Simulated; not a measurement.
Entries from a set of simulations; values are calculated unless marked as measured.

### Be4Bi2O (built on the sites of a database entry of Ca4Bi2O): phonons and vibrational spectra

It takes space group I4/mmm (No. 139, tetragonal). Conventional cell: a = 4.151 Å, b = 4.151 Å, c = 11.965 Å, α = 90.00°, β = 90.00°, γ = 90.00°. Nearest to Be lie 1 O at 1.56 Å. Be has 2 O at 2.08 Å nearest. Nearest to Bi lie 1 Be at 2.60 Å. O has 2 Be at 1.56 Å nearest. Farther neighbours and most contacts between anions are not listed.

```xyz
7
Lattice="-2.0757 2.0757 5.9827 2.0757 -2.0757 5.9827 2.0757 2.0757 -5.9827" Properties=species:S:1:pos:R:3 pbc="T T T"
Be    0.0000    0.0000    4.4263
Be    0.0000    2.0757    0.0000
Be    0.0000    0.0000    7.5391
Be    2.0757    0.0000    0.0000
Bi    0.0000    0.0000    1.8230
Bi    0.0000    0.0000   10.1424
O     0.0000    0.0000    5.9827
```

| Property | Result |
| --- | --- |
| method | DFT PBEsol, scalar-relativistic, plane waves, PAW |
| program | unnamed code |
| settings of one run | cutoff 420 eV, 12×12×12 k-mesh, 2×2×2 q-mesh, Methfessel-Paxton occupations, smearing width 0.2 eV |
| cost | 5 runs, 16 min in all on 8 threads of AMD EPYC 7R43, shared host (the runs of this entry) |
| notes | The structure was built from a prototype and need not be the compound’s stable phase. The program’s warnings: eigensolver not converged, phonon interpolation lacks quadrupole term and vibrations at or below zero. With no gap, or one that is small against the smearing, the frequencies hang on the k mesh and the smearing, most of all near Kohn anomalies. Spin-orbit coupling is left out, which can matter for the heavy elements here. A phonon run warned that its eigensolver left some bands unconverged in a pass. The starting cell was built on a prototype and not taken from a measurement, so the phase need not exist. The q mesh stands for a supercell only 8.3 Å across, so branches between the solved wavevectors are rough. These are harmonic frequencies at zero temperature: anharmonic shifts, linewidths and thermal expansion are left out. |
| space group after relaxation (within 0.01 Å) | I4/mmm |
| volume per atom | 14.7 Å³ |
| electronic character | no gap on this mesh |
| highest optical mode at the zone centre (no LO-TO term) | 935 cm⁻¹ |
| lowest optical zone-centre mode | -442 cm⁻¹ |
| lowest mode on the q mesh (acoustic modes at Γ apart) | -443 cm⁻¹ |
| highest frequency on the path or at a solved wavevector | 957 cm⁻¹ |
| imaginary modes on the 2×2×2 q mesh | yes |

Modes are clearly imaginary (beyond 10i cm⁻¹) at 4 of the 4 irreducible wavevectors, most at q = (-0.5, -0.5, -0.5) (443.1i cm⁻¹), so this structure is not a minimum of the energy. The optical modes at Γ span -442 to 935 cm⁻¹ (negative means imaginary).

[Logs are printed without paths, hosts, clocks, repeated set-up lines and the standing remarks that a program may print on its own settings, such as how far it seeks lower states.]

[Hosts, paths, dates, database ids (printed as entryN), source tags and the programs' standing remarks are cut or masked in the printed files.]
